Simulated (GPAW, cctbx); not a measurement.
# ZrScTi4: deformation density and structure factors from DFT

Aim: compute the bonding part of the density of ZrScTi4, find which reflections carry it, and see how it biases an ordinary refinement.

The cell comes from substitution in a known structure type and wasn't matched to any measured phase. All numbers below are calculated.

## Step 1: Find the equilibrium geometry

The density hangs on the geometry, so cell and atoms are relaxed first, with the symmetry held. The cutoff is set higher than for the density because stress converges slowly with plane waves.

Settings: GPAW 26.7.0, PBE, 570 eV, 5×5×5 k-points, Fermi–Dirac width 0.1 eV, BFGS to 0.03 eV/Å.

```text
cell
1.0
     0.000000000    3.756000000    3.756000000
     3.756000000    0.000000000    3.756000000
     3.756000000    3.756000000    0.000000000
Zr Ti Sc
1 4 1
Direct
0.750000000 0.750000000 0.750000000
0.884600000 0.371800000 0.371800000
0.371800000 0.371800000 0.884600000
0.371800000 0.884600000 0.371800000
0.371800000 0.371800000 0.371800000
0.000000000 0.000000000 0.000000000
```

```console
$ OMP_NUM_THREADS=1 mpirun -n 4 gpaw python run.py > gpaw.log
```

```text
BFGS:    0      -36.955422        1.404860
BFGS:    1      -37.068215        1.282640
BFGS:    2      -37.526493        0.458821
BFGS:    3      -37.565579        0.335104
BFGS:    4      -37.582659        0.307295
BFGS:    5      -37.599332        0.183760
BFGS:    6      -37.604810        0.058399
BFGS:    7      -37.605255        0.010110
cell  5.5409 5.5409 5.5409  60.00 60.00 60.00
volume 120.290 A^3, largest force 0.002 eV/A, largest stress 0.08 GPa
```

The cell moved far, while the k-mesh and basis were chosen for the start, so the final shape may be somewhat biased.

After 7 steps the volume has changed by +13.5 % and the energy by -0.650 eV; the largest stress left is 0.08 GPa. It took 88 s on 4 cores of AMD EPYC 9R14 (Zen 4) (shared host), peak memory 1 GiB.

Relaxed structure: F-43m (no. 216), a = 7.8360 Å, b = 7.8360 Å, c = 7.8360 Å, α = 90.00°, β = 90.00°, γ = 90.00°.

```csv
atom,mult.,x,y,z
Zr1,4,1/4,3/4,3/4
Ti1,16,0.8767,0.8767,0.6233
Sc1,4,0,0,0
```

## Step 2: Density and charge transfer

X-rays see the whole electron density, so the PAW density is rebuilt with its core regions. Subtracting spherical free atoms from the same code cancels the cores and leaves the deformation density Δρ, the part due to bonding.

Settings: PBE, 450 eV, 5×5×5 k-points, Fermi–Dirac width 0.1 eV; primitive cell of 6 atoms.

```console
$ OMP_NUM_THREADS=1 mpirun -n 4 gpaw python run.py > gpaw.log
```

```text
|iter:   1|       0s |  -38.539184 | +0.45 |       |
|iter:   2|       0s |  -38.152403 | -0.85 | -1.28 |
|iter:   3|       1s |  -37.303686 | -0.52 | -1.32 |
...
|iter:  21|       9s |  -37.141198c| -6.95 | -6.26c|
|iter:  22|       9s |  -37.141198c| -7.25 | -6.43c|
|iter:  23|      10s |  -37.141198c| -7.48c| -6.29c|
```

```text
grid (56, 56, 56)  electrons 149.000  moved by bonding 0.998 e
deformation density beyond 0.5 A of the nuclei: max 0.067, min -0.084 e/A^3
atom        x       y       z   Voronoi charge  moment
Zr1    0.2500  0.2500  0.2500      0.128       0.00
Ti2    0.6233  0.6233  0.1302     -0.072       0.00
Ti3    0.6233  0.6233  0.6233     -0.072       0.00
Ti4    0.1302  0.6233  0.6233     -0.072       0.00
Ti5    0.6233  0.1302  0.6233     -0.072       0.00
Sc6    0.0000  0.0000  0.0000      0.160       0.00
mean inner potential of superposed free atoms 21.399 V
total magnetic moment 0.000 muB
```

Deformation density in a plane through the shortest contact of the Ti atom at the origin, in 0.01 e/Å³ (clipped at ±99); x from -1.6 to 4.3 Å, y from 2.4 down to -2.4 Å:

```text
  0   0   1   2   1  -2  -2   .   .  -2  -2   1   2   1   0   0
  0   0   1   2   1  -1  -5   .   .  -5  -1   1   2   1   0   0
  1   1   2   2   1   0  -1   1   1  -1   0   1   2   2   1   1
  2   2   1   0  -1   0   1   4   4   1   0  -1   0   1   2   2
  1   1  -1  -3  -4  -2   3   5   5   3  -2  -4  -2  -1   1   1
  0   0  -3  -3   .  -2   2   4   4   2  -2   .  -3  -3   0   0
  0   0  -2   .   .   .  -2   0   0  -2   .   .   .  -2   0   0
  3   3   2   1   .  -3  -3  -1  -1  -3  -3   .   1   2   3   3
  4   4   2  -1  -4  -3  -1   1   1  -1  -3  -4  -1   2   4   4
  3   3   1   0   0   0   1   2   2   1   0   0   0   1   3   3
  1   1  -1   0   1   2   2   1   1   2   2   1   0  -1   1   1
 -3  -3  -4  -1   1   2   1   0   0   1   2   1  -1  -4  -3  -3
  .   .  -2  -2   1   2   1   0   0   1   2   1  -2  -2   .   .
```

Atoms in or within 0.15 Å of the plane: Ti (0.0, 0.0), Ti (2.7, 0.0), Ti (1.4, 2.4), Ti (-1.4, -2.4), Ti (4.1, -2.4) Å. Dots mark points within about 0.45 Å of a nucleus; large values next to them are atomic features.

Ti gains most (-0.07 e) and Sc loses most (+0.16 e); Ti is the most electronegative element, but the order of the others doesn't follow electronegativity. Along the shortest contact from the Ti atom at the map's origin, Ti–Ti at 2.73 Å, Δρ is +0.01 e/Å³ at the midpoint: little piles up between the atoms. At the midpoints of other shortest contacts it is +0.01 (Zr–Ti, 3.25 Å), 0.00 (Ti–Sc, 3.25 Å) and -0.01 (Zr–Sc, 3.39 Å) e/Å³. Point values carry grid noise of about 0.01 e/Å³. The run needed 23 iterations, 17 s.

## Step 3: From the density to structure factors

The Fourier components of Δρ, added to those of the free atoms, give the static X-ray structure factors; the Mott–Bethe relation turns them into the Fourier components V of the potential that fast electrons feel.

```text
static structure factors of the conventional cell: F in electrons, V (Mott-Bethe) in volts
   h  k  l      d  |F| table  |F| free   |F| DFT   change   |V| free  |V| DFT  change %
   1  1  1  4.5241    55.356    55.388    55.676    0.288     1.034    0.883    -14.6
   0  2  0  3.9180    63.595    63.692    63.627   -0.065     0.681    0.690      1.4
   0  2  2  2.7704   192.023   191.873   191.667   -0.206     3.824    3.839      0.4
   1  3  1  2.3626   258.756   258.162   256.695   -1.466     5.043    5.122      1.6
   2  2  2  2.2621   254.496   253.685   252.009   -1.676     5.210    5.292      1.6
   0  4  0  1.9590    60.374    59.944    59.262   -0.682     1.745    1.770      1.4
   1  3  3  1.7977    36.898    36.921    37.118    0.197     0.369    0.368     -0.5
   0  4  2  1.7522    64.310    64.297    64.353    0.056     0.566    0.564     -0.3
   2  4  2  1.5995   155.074   155.137   155.458    0.322     2.174    2.166     -0.4
   3  3  3  1.5080   211.545   211.618   211.713    0.095     3.135    3.133     -0.1
   1  5  1  1.5080   207.966   208.037   208.386    0.349     3.103    3.096     -0.2
   0  4  4  1.3852   330.261   330.564   330.693    0.129     4.840    4.837     -0.0
   1  5  3  1.3245    42.394    42.478    42.494    0.015     0.355    0.356      0.3
   2  4  4  1.3060    50.381    50.469    50.487    0.018     0.291    0.291     -0.1
```

The largest X-ray change is -1.68 e on 222, 0.7 % of |F|. For electrons V goes as (Z − F)/g², so a change of F counts against Z − F, which is small at low angle and wherever the atoms' terms cancel: |V| of 111 moves by -14.6 % (1.03 to 0.88 V) against +0.5 % in |F|. The tabulated Hartree–Fock atoms differ from the free DFT atoms by up to 0.81 e, so the choice of reference atom matters too.

## Step 4: Which functional?

The same geometry is run with other functionals, to see whether the bonding signal is larger than the spread between approximations. Free atoms are LDA for LDA and PBE otherwise. Any other changed setting is in the row's label.

```csv
run,ΔF 222 (e),ΔF 131 (e),ΔF 040 (e),q(Ti) (e),moved (e),time
PBE,-1.676,-1.466,-0.682,-0.072,0.998,17 s
LDA,-1.503,-1.336,-0.666,-0.073,0.886,17 s
RPBE,-1.708,-1.488,-0.661,-0.072,1.057,17 s
```

At the base's settings ΔF(222) spans -1.708 to -1.503 e, a spread of 12 % of the PBE value; over the three listed reflections the spread is at most 12 %, so sign and size hold across the functionals. Times are from shared hosts.

## Step 5: Refining ordinary atoms against data with bonding

Routine crystallography fits spherical atoms. To see the bias, intensities are simulated from tabulated atoms plus the DFT change ΔF, so that bonding alone can misfit (4014 reflections of the full sphere, merged to the counts below, to 0.5 Å, 0.5 % proportional noise plus counting noise, assumed isotropic U as listed, Δρ smeared by the mean U) and refined with cctbx over different ranges.

| range | data | R1 | GooF | U Zr1 (true 0.0053) | U Ti1 (true 0.0065) | U Sc1 (true 0.0066) | largest shift (Å) | Δρ max, min (e/Å³) |
| --- | --- | --- | --- | --- | --- | --- | --- | --- |
| all data | 244 | 0.0027 | 1.23 | 0.0053 | 0.0065 | 0.0066 | 0.0000 | 0.10, -0.11 |
| low resolution, d > 0.84 | 64 | 0.0027 | 1.72 | 0.0051 | 0.0064 | 0.0064 | 0.0001 | 0.07, -0.06 |
| high order, d < 0.75 | 155 | 0.0027 | 0.94 | 0.0053 | 0.0065 | 0.0066 | 0.0000 | 0.08, -0.06 |
| occupancies free, d > 0.7 | 100 | 0.0024 | 1.49 | 0.0053 | 0.0064 | 0.0066 | 0.0000 | 0.08, -0.07 |

With all data GooF is 1.23, diluted by the many high-angle data; the misfit shows at low resolution; the top residual peak, near noise level, lies 1.65 Å from Ti and 1.65 Å from Ti, between them. No U is off by more than 3 s.u. at low resolution. With Zr1 held at 1 and the scale free, the other occupancies refine to Ti1 0.995(0.001) and Sc1 0.999(0.002), on sites that are all full: they absorb part of the misfit, and only ratios to the fixed site mean anything.

## Step 6: Answer

Bonding moves 1.00 e in the primitive cell of ZrScTi4 and changes the structure factors of the conventional cell in the table above by at most 1.68 e (222, 0.7 %), and among reflections above 2 % of the strongest by up to 1.1 % (040). The shortest bond, Ti–Ti, has Δρ = +0.01 e/Å³ at its midpoint. At the base's settings ΔF(222) spans -1.708 to -1.503 e, a spread of 12 % of the PBE value; over the three listed reflections the spread is at most 12 %, so sign and size hold across the functionals. With all data GooF is 1.23, diluted by the many high-angle data. Limits: static density, frozen cores, no spin–orbit coupling.

[Outputs are excerpts: Python notices, other lines and further rows are left out; steps that failed or that the build refused (PBEsol, TPSS) are not shown.]

[Logs are printed without paths, hosts, clocks, repeated set-up lines and the standing remarks that a program may print on its own settings, such as how far it seeks lower states.]
